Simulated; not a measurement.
# Calculated records

```
AlNO4 (built on the sites of a database entry of AlAsO4): the cell at rest
1.0
    -2.25281    2.25281    3.20448
     2.25281   -2.25281    3.20448
     2.25281    2.25281   -3.20448
Al N O
1 1 4
Direct
  0.00000 0.00000 0.00000
  0.25000 0.75000 0.50000
  0.29302 0.43839 0.46893
  0.56161 0.03054 0.85463
  0.96946 0.82409 0.53107
  0.17591 0.70698 0.14537
# method: DFT r2SCAN, scalar-relativistic, plane waves, PAW
# program: unnamed code
# settings of one run: cutoff 500 eV, 8×8×8 k-mesh, fixed occupations
# cost: 4 runs, 37 s in all on 8 threads of Intel Xeon Platinum 8259CL at 2.50GHz (Skylake/Cascade Lake), shared host (the runs of this entry)
# notes: The structure was built from a prototype and need not be the compound’s stable phase. The starting cell was built on a prototype and not taken from a measurement, so the phase need not exist.
# space group after relaxation (within 0.01 Å): I-4
# lattice constant a: 4.506 Å
# lattice constant b: 4.506 Å
# lattice constant c: 6.409 Å
# volume per atom: 10.8 Å³
# gap on the k-mesh: 6.73 eV
```

[Logs are printed without paths, hosts, clocks, repeated set-up lines and the standing remarks that a program may print on its own settings, such as how far it seeks lower states.]

[Hosts, paths, dates, database ids (printed as entryN), source tags and the programs' standing remarks are cut or masked in the printed files.]
